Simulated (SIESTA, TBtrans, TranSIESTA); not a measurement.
# Green-function transport: 5 atomic layers of Si(001), Si-terminated, between Al(100) leads (relaxed at zero bias, lead layers held), part 2 of 2

Which level of theory is enough for the transmission of 5 atomic layers of Si(001), Si-terminated, between Al(100) leads (relaxed at zero bias, lead layers held)? The current runs along the third cell vector; the first and last atoms are layers of the leads.

SIESTA 5.4.2, TranSIESTA 5.4.2 and TBtrans 5.4.2; PBE, numerical atomic orbitals (DZP), PseudoDojo norm-conserving files converted to PSML; other levels are named step by step (the session's first sound run).

So far, conductance (G₀): step 5 (T(E) at 0 V, case PBE, DZP) 0.705; step 7 (LDA PseudoDojo norm-conserving, case functional LDA) 0.746. Also open channels of the lead: step 5 3.17.

## (9) Transmission at zero bias, case energy shift 0.02 Ry

This step: PBE, numerical atomic orbitals (DZP), PseudoDojo norm-conserving files converted to PSML; open system by non-equilibrium Green functions (TBtrans 5.4.2).

File TBT.fdf:

```
TS.Voltage 0 eV
%block TBT.k
  12 0 0 0.0
  0 12 0 0.0
  0 0 1 0.0
%endblock TBT.k
%block TBT.Contour.line
  from -1.02 eV to 1.02 eV
  delta 0.04 eV
  method mid-rule
%endblock TBT.Contour.line
TBT.T.Bulk true
TBT.DOS.Gf true
TBT.T.Eig 0
TBT.Elecs.Eta 0.0001 eV
%include DEV.fdf
```

Command:

```sh
$ OMP_NUM_THREADS=1 mpirun -n 4 tbtrans TBT.fdf > short.tbt0.out
```

Elapsed: 2.1 min, on 4 MPI ranks of Arm Neoverse V1, shared host; peak memory 0.21 GiB.

One spin. Transmission against energy, zero at the Fermi level:

```csv
energy (eV),transmission
-1.000,0.766
-0.920,0.766
-0.880,0.760
-0.800,0.676
-0.720,0.686
-0.640,0.646
-0.600,0.639
-0.520,0.602
-0.440,0.597
-0.360,0.630
-0.320,0.657
-0.240,0.701
-0.160,0.711
-0.120,0.710
-0.040,0.711
0.000,0.696
0.040,0.702
0.120,0.692
0.160,0.702
0.240,0.719
0.320,0.846
0.360,0.861
0.440,0.860
0.520,0.876
0.600,0.859
0.640,0.857
0.720,0.878
0.800,0.897
0.880,0.993
0.920,1.04
1.000,1.04
```

The conductance is 0.703 G0, within 0.5 % of that of the case PBE, DZP. Per area that is a resistance of 0.00299 Ω µm², or 2.34 fΩ m² once the contact resistance of the lead's 3.233 channels (thermal mean) is taken off.

## (10) The junction at zero bias

This step: PBE, numerical atomic orbitals (TZP), PseudoDojo norm-conserving files converted to PSML; open system by non-equilibrium Green functions (TranSIESTA 5.4.2).

Changed here: basis TZP, energy shift 0.002 Ry. A smaller basis is cheaper as a rule and a larger one more complete; the conductance shows what that is worth. The electrode was run again at this level first.

File DEV.fdf:

```
SystemLabel DEV
NumberOfAtoms 31
NumberOfSpecies 2
%block ChemicalSpeciesLabel
  1 13 Al
  2 14 Si
%endblock ChemicalSpeciesLabel
LatticeConstant 1.0 Ang
%block LatticeVectors
  4.040000 0.000000 0.000000
  0.000000 4.040000 0.000000
  0.000000 0.000000 32.082907
%endblock LatticeVectors
AtomicCoordinatesFormat Ang
%block AtomicCoordinatesAndAtomicSpecies
  0.000000 0.000000 1.010000 1
  2.020000 2.020000 1.010000 1
  2.020000 0.000000 3.030000 1
  0.000000 2.020000 3.030000 1
  0.000000 0.000000 5.050000 1
  2.020000 2.020000 5.050000 1
  2.020000 0.000000 7.070000 1
  0.000000 2.020000 7.070000 1
  -0.000000 0.000000 8.940694 1
  2.020000 2.020000 9.035507 1
  2.020000 0.000000 10.857742 1
  0.000000 2.020000 10.985938 1
  -0.000000 0.000000 12.538821 2
  2.020000 -0.000000 13.807502 2
  2.020000 2.020000 15.034100 2
  0.000000 2.020000 16.263364 2
  0.000000 -0.000000 17.538520 2
  2.020000 0.000000 19.098745 1
  0.000000 2.020000 19.230275 1
  0.000000 -0.000000 21.172354 1
  2.020000 2.020000 21.068756 1
  2.020000 0.000000 23.078258 1
  -0.000000 2.020000 23.062681 1
  0.000000 0.000000 25.012907 1
  2.020000 2.020000 25.012907 1
  2.020000 0.000000 27.032907 1
  0.000000 2.020000 27.032907 1
  0.000000 0.000000 29.052907 1
  2.020000 2.020000 29.052907 1
  2.020000 0.000000 31.072907 1
  0.000000 2.020000 31.072907 1
%endblock AtomicCoordinatesAndAtomicSpecies
XC.Functional GGA
XC.Authors PBE
PAO.BasisSize TZP
PAO.EnergyShift 0.002 Ry
PAO.SplitNorm 0.15
Mesh.Cutoff 250 Ry
ElectronicTemperature 300 K
Spin non-polarized
MaxSCFIterations 200
SCF.MustConverge true
SCF.DM.Tolerance 0.002
SCF.H.Tolerance 0.03 eV
TS.SCF.DM.Tolerance 0.0001
TS.SCF.H.Tolerance 2.205e-04 Ry
SCF.Mixer.Method Pulay
SCF.Mixer.Weight 0.05
SCF.Mixer.History 10
WriteMullikenPop 1
%block kgrid.MonkhorstPack
  6 0 0 0.0
  0 6 0 0.0
  0 0 2 0.0
%endblock kgrid.MonkhorstPack
%block TS.Elecs
  Left
  Right
%endblock TS.Elecs
%block TS.Elec.Left
  HS ELEC.TSHS
  DM-init bulk
  chemical-potential Left
  semi-inf-direction -A3
  electrode-position 1
  bulk true
  Eta 0.0001 eV
  Out-of-core true
  tbt.Out-of-core false
%endblock TS.Elec.Left
%block TS.Elec.Right
  HS ELEC.TSHS
  DM-init bulk
  chemical-potential Right
  semi-inf-direction +A3
  electrode-position end -1
  bulk true
  Eta 0.0001 eV
  Out-of-core true
  tbt.Out-of-core false
%endblock TS.Elec.Right
%block TS.ChemPots
  Left
  Right
%endblock TS.ChemPots
%block TS.ChemPot.Left
  mu V/2
  contour.eq
    begin
      C-Left
      T-Left
    end
%endblock TS.ChemPot.Left
%block TS.Contour.C-Left
  part circle
  from -30.0 eV + V/2 to -10 kT + V/2
  points 25
  method g-legendre
%endblock TS.Contour.C-Left
%block TS.Contour.T-Left
  part tail
  from prev to inf
  points 10
  method g-fermi
%endblock TS.Contour.T-Left
%block TS.ChemPot.Right
  mu -V/2
  contour.eq
    begin
      C-Right
      T-Right
    end
%endblock TS.ChemPot.Right
%block TS.Contour.C-Right
  part circle
  from -30.0 eV - V/2 to -10 kT - V/2
  points 25
  method g-legendre
%endblock TS.Contour.C-Right
%block TS.Contour.T-Right
  part tail
  from prev to inf
  points 10
  method g-fermi
%endblock TS.Contour.T-Right
TS.Elecs.Neglect.Principal true
TS.Contours.Eq.Pole 2.5 eV
%block TS.Contours.nEq
  neq
%endblock TS.Contours.nEq
%block TS.Contour.nEq.neq
  part line
  from -|V|/2 - 5 kT to |V|/2 + 5 kT
  delta 0.02 eV
  method mid-rule
%endblock TS.Contour.nEq.neq
Diag.ParallelOverK true
SaveElectrostaticPotential true
DM.UseSaveDM true
SolutionMethod transiesta
TS.Voltage 0 eV
TS.SCF.dQ.Converge false
TS.Contours.nEq.Eta 0.005 eV
```

Command:

```sh
$ OMP_NUM_THREADS=1 mpirun -n 4 siesta DEV.fdf > long.scf0.out
```

Wall time 89 min (4 MPI ranks); peak memory 2.7 GiB.

The run stopped without converging, so none of its numbers is a property of the system.

The cycle did not converge within its cap.

## (11) The junction at zero bias, case periodic cell

This step: PBE, numerical atomic orbitals (DZP), PseudoDojo norm-conserving files converted to PSML; periodic run of the junction (SIESTA 5.4.2).

Changed here: periodic cell. A periodic run needs no contour and no self-energies in its cycle; at zero bias it agrees with the open one where the leads screen well.

Edit DEV.fdf of step 10 so:

```diff
@@ -49,4 +49,4 @@
 XC.Authors PBE
-PAO.BasisSize TZP
-PAO.EnergyShift 0.002 Ry
+PAO.BasisSize DZP
+PAO.EnergyShift 0.01 Ry
 PAO.SplitNorm 0.15
@@ -57,6 +57,4 @@
 SCF.MustConverge true
-SCF.DM.Tolerance 0.002
-SCF.H.Tolerance 0.03 eV
-TS.SCF.DM.Tolerance 0.0001
-TS.SCF.H.Tolerance 2.205e-04 Ry
+SCF.DM.Tolerance 0.0001
+SCF.H.Tolerance 0.001 eV
 SCF.Mixer.Method Pulay
@@ -154,5 +152,3 @@
 DM.UseSaveDM true
-SolutionMethod transiesta
-TS.Voltage 0 eV
-TS.SCF.dQ.Converge false
-TS.Contours.nEq.Eta 0.005 eV
+SolutionMethod diagon
+TS.HS.Save true
```

Command:

```sh
$ OMP_NUM_THREADS=1 mpirun -n 4 siesta DEV.fdf > periodic.scf0.out
```

Run time: 2.4 min. Hardware: 4 MPI ranks; peak memory 1.6 GiB.

Counted from each run's Fermi level, the end layer's on-site energies lie 0.046 eV from those of the bulk electrode, a small step on average.

## (12) T(E) at 0 V, case periodic cell

This step: PBE, numerical atomic orbitals (DZP), PseudoDojo norm-conserving files converted to PSML; Hamiltonian of the periodic cell between leads' self-energies (TBtrans 5.4.2).

Edit TBT.fdf of step 9 so:

```diff
@@ -1,2 +1,3 @@
 TS.Voltage 0 eV
+TBT.HS DEV.TSHS
 %block TBT.k
```

Command:

```sh
$ OMP_NUM_THREADS=1 mpirun -n 4 tbtrans TBT.fdf > periodic.tbt0.out
```

Elapsed: 2.3 min, on 4 MPI ranks; peak memory 0.27 GiB.

One spin. The transmission by energy, zero at the Fermi level:

```csv
energy (eV),transmission
-1.000,0.763
-0.920,0.769
-0.880,0.754
-0.800,0.681
-0.720,0.668
-0.640,0.621
-0.600,0.615
-0.520,0.586
-0.440,0.582
-0.360,0.627
-0.320,0.669
-0.240,0.698
-0.160,0.714
-0.120,0.710
-0.040,0.708
0.000,0.694
0.040,0.699
0.120,0.706
0.160,0.705
0.240,0.718
0.320,0.856
0.360,0.858
0.400,0.877
0.440,0.839
0.520,0.867
0.600,0.851
0.640,0.861
0.720,0.899
0.800,0.954
0.880,1.03
0.920,1.04
1.000,1.04
```

The conductance is 0.702 G0, 0.56 % under that of the case PBE, DZP. Per area that is a resistance of 0.00300 Ω µm², or 2.35 fΩ m² once the contact resistance of the lead's 3.234 channels (thermal mean) is taken off.

## (13) Levels compared

This step: transmission of one junction over levels of basis, functional and code, with cost (SIESTA post-processed).

The levels are set side by side. They share one geometry, unless a row names other leads, so they differ by the settings that each row names.

Times from shared hosts. Ladder, by row:

```csv
level,program,"T at E_F, sum over listed spins",conductance (G0),r.m.s. of T(E) from the first row,"core-minutes, all zero-bias steps"
"PBE, DZP",TBtrans,0.6982,0.7055,0,64.91
functional LDA,TBtrans,0.7394,0.7456,0.03835,45.25
energy shift 0.02 Ry,TBtrans,0.6965,0.7035,0.005134,42.48
periodic cell,TBtrans,0.6936,0.7015,0.02113,19.86
```

1e-10 stands for smaller values and for energies where a level's lead has no channel. Table of transmission by energy, zero at the Fermi level:

```csv
energy (eV),"PBE, DZP",functional LDA,energy shift 0.02 Ry,periodic cell
-1.000,0.772,0.799,0.766,0.763
-0.920,0.772,0.786,0.766,0.769
-0.800,0.684,0.730,0.676,0.681
-0.680,0.680,0.707,0.676,0.637
-0.600,0.640,0.672,0.639,0.615
-0.520,0.603,0.631,0.602,0.586
-0.400,0.627,0.655,0.628,0.593
-0.280,0.674,0.717,0.672,0.675
-0.200,0.711,0.737,0.708,0.708
-0.120,0.709,0.765,0.710,0.710
0.000,0.698,0.739,0.696,0.694
0.120,0.694,0.742,0.692,0.706
0.200,0.711,0.741,0.707,0.709
0.280,0.765,0.824,0.768,0.770
0.360,0.878,0.880,0.861,0.858
0.400,0.861,0.889,0.862,0.877
0.520,0.878,0.918,0.876,0.867
0.600,0.857,0.904,0.859,0.851
0.680,0.862,0.893,0.858,0.871
0.800,0.899,0.954,0.897,0.954
0.920,1.04,1.06,1.04,1.04
1.000,1.05,1.08,1.04,1.04
```

## (14) The electrode run with other settings

This step: PBE, numerical atomic orbitals (DZP), PseudoDojo norm-conserving files converted to PSML; periodic bulk run (SIESTA 5.4.2).

System of this step: principal layer of the lead. The cell holds 8 atoms: 8 Al. Its edges and angles: a = 4.040 Å, b = 4.040 Å, c = 7.434 Å, α = 90.0°, β = 90.0°, γ = 90.0°. The structure's axis is c.

File ELEC.fdf:

```
SystemLabel ELEC
NumberOfAtoms 8
NumberOfSpecies 2
%block ChemicalSpeciesLabel
  1 13 Al
  2 14 Si
%endblock ChemicalSpeciesLabel
LatticeConstant 1.0 Ang
%block LatticeVectors
  4.040000 0.000000 0.000000
  0.000000 4.040000 0.000000
  0.000000 0.000000 7.433600
%endblock LatticeVectors
AtomicCoordinatesFormat Ang
%block AtomicCoordinatesAndAtomicSpecies
  0.000000 0.000000 1.010000 1
  2.020000 2.020000 1.010000 1
  2.020000 0.000000 3.030000 1
  0.000000 2.020000 3.030000 1
  0.000000 0.000000 5.050000 1
  2.020000 2.020000 5.050000 1
  2.020000 0.000000 7.070000 1
  0.000000 2.020000 7.070000 1
%endblock AtomicCoordinatesAndAtomicSpecies
XC.Functional GGA
XC.Authors PBE
PAO.BasisSize DZP
PAO.EnergyShift 0.01 Ry
PAO.SplitNorm 0.15
Mesh.Cutoff 250 Ry
ElectronicTemperature 300 K
Spin non-polarized
MaxSCFIterations 100
SCF.MustConverge true
SCF.DM.Tolerance 0.0001
SCF.H.Tolerance 0.001 eV
SCF.Mixer.Method Pulay
SCF.Mixer.Weight 0.05
SCF.Mixer.History 10
WriteMullikenPop 1
%block kgrid.MonkhorstPack
  6 0 0 0.0
  0 6 0 0.0
  0 0 12 0.0
%endblock kgrid.MonkhorstPack
Diag.ParallelOverK true
TS.HS.Save true
TS.DE.Save true
```

Command:

```sh
$ OMP_NUM_THREADS=1 mpirun -n 4 siesta ELEC.fdf > dzp.v0.lead.out
```

Elapsed: 28 s, on 4 MPI ranks; peak memory 0.85 GiB.

The run finished. A setting was moved off its sound value on purpose, so it serves as a test and not as the result.

The fault put into the input: an electrode period that doesn't match its atoms (period = 7.4336).

The electrode cell no longer repeats the junction's end layers, so its self-energy belongs to another crystal; the period must be that of the atoms.

## (15) Self-consistent junction, 0 V, case period 7.4336 Å

This step: PBE, numerical atomic orbitals (DZP), PseudoDojo norm-conserving files converted to PSML; open system by non-equilibrium Green functions (TranSIESTA 5.4.2).

System of this step: 5 atomic layers of Si(001), Si-terminated, between Al(100) leads as built, then relaxed. The cell holds 31 atoms: 26 Al and 5 Si. Its edges and angles: a = 4.040 Å, b = 4.040 Å, c = 32.083 Å, α = 90.0°, β = 90.0°, γ = 90.0°. Regions: left electrode layer, 8 atoms (8 Al); scattering region, 15 atoms (10 Al and 5 Si); right electrode layer, 8 atoms (8 Al). The structure's axis is c.

Changed here: period 7.4336 Å.

Edit DEV.fdf of step 11 so:

```diff
@@ -55,6 +55,8 @@
 Spin non-polarized
-MaxSCFIterations 200
+MaxSCFIterations 100
 SCF.MustConverge true
-SCF.DM.Tolerance 0.0001
-SCF.H.Tolerance 0.001 eV
+SCF.DM.Tolerance 0.002
+SCF.H.Tolerance 0.03 eV
+TS.SCF.DM.Tolerance 0.0001
+TS.SCF.H.Tolerance 2.205e-04 Ry
 SCF.Mixer.Method Pulay
@@ -152,3 +154,5 @@
 DM.UseSaveDM true
-SolutionMethod diagon
-TS.HS.Save true
+SolutionMethod transiesta
+TS.Voltage 0 eV
+TS.SCF.dQ.Converge false
+TS.Contours.nEq.Eta 0.005 eV
```

Command:

```sh
$ OMP_NUM_THREADS=1 mpirun -n 4 siesta DEV.fdf > dzp.v0.scf0.out
```

The job ended after 11 min (4 MPI ranks; peak memory 1.6 GiB).

The run finished; it serves as a test, and its numbers are not taken as the result.

The two runs compared:

```csv
quantity,this run,sound run,difference
excess charge of the open region (e),-54.7,-0.0138,-54.7
```

The two runs differ clearly in the excess charge of the open region: -54.7 e against -0.0138 e.

## (16) Transmission at zero bias, case period 7.4336 Å

This step: PBE, numerical atomic orbitals (DZP), PseudoDojo norm-conserving files converted to PSML; open system by non-equilibrium Green functions (TBtrans 5.4.2).

Edit TBT.fdf of step 12 so:

```diff
@@ -1,3 +1,2 @@
 TS.Voltage 0 eV
-TBT.HS DEV.TSHS
 %block TBT.k
```

Command:

```sh
$ OMP_NUM_THREADS=1 mpirun -n 4 tbtrans TBT.fdf > dzp.v0.tbt0.out
```

Elapsed: 2.2 min, on 4 MPI ranks; peak memory 0.27 GiB.

The run finished; it serves as a test, and its numbers are not taken as the result.

The two runs compared:

```csv
quantity,this run,sound run,difference
transmission at the Fermi level,3.916e-4,0.69824,-0.698
open channels of the lead,2.6311,3.1727,-0.542
conductance (G₀),4.251e-4,0.70548,-0.705
conductance per area (S/m²),2.018e11,3.349e14,-3.3e14
```

One result that differs is the transmission at the Fermi level, 3.9e-4 against 0.698.

## (17) Summary of results

| Property | Result |
| --- | --- |
| conductance, PBE, DZP | 0.705 G₀ |
| conductance, functional LDA | 0.746 G₀ |
| conductance, energy shift 0.02 Ry | 0.703 G₀ |
| conductance, periodic cell | 0.702 G₀ |
| largest force component left on a free atom in the relaxation shown, at its settings | 0.0272 eV/Å |

**Reading.** The conductance is 0.705 G0 by PBE, DZP and spans 0.702 (periodic cell) to 0.746 G0 (functional LDA) over the 4 levels of the ladder counted here; side tests aren't counted. So the choice hardly matters here. In the case PBE, DZP the junction passes 22 % of what the lead's channels allow. Among rungs that give a conductance the cost spans 20 to 65 core-minutes on shared hosts, where costs within about 30 % count as alike and the number of cycles enters too; among the ladder's rungs the cheapest within 10 % of the conductance by PBE, DZP is periodic cell, a match at the Fermi level that need not hold over the whole curve. The transverse mesh and the energy step were not refined, so the conductance is not shown to be converged. TranSIESTA warns that the electrodes have fewer than the 20 k-points along the current that it recommends. The film is strained to the lead's lattice, with one termination and registry. Of the session's 19 records, 4 are not shown: repeated electrode runs and relaxations, cycles of the same form as earlier ones, some side tests of settings, or summaries that rest on unsound runs.

[Logs are printed without paths, hosts, clocks, repeated set-up lines and the standing remarks that a program may print on its own settings, such as how far it seeks lower states.]

[Hosts, paths, dates, database ids (printed as entryN), source tags and the programs' standing remarks are cut or masked in the printed files.]
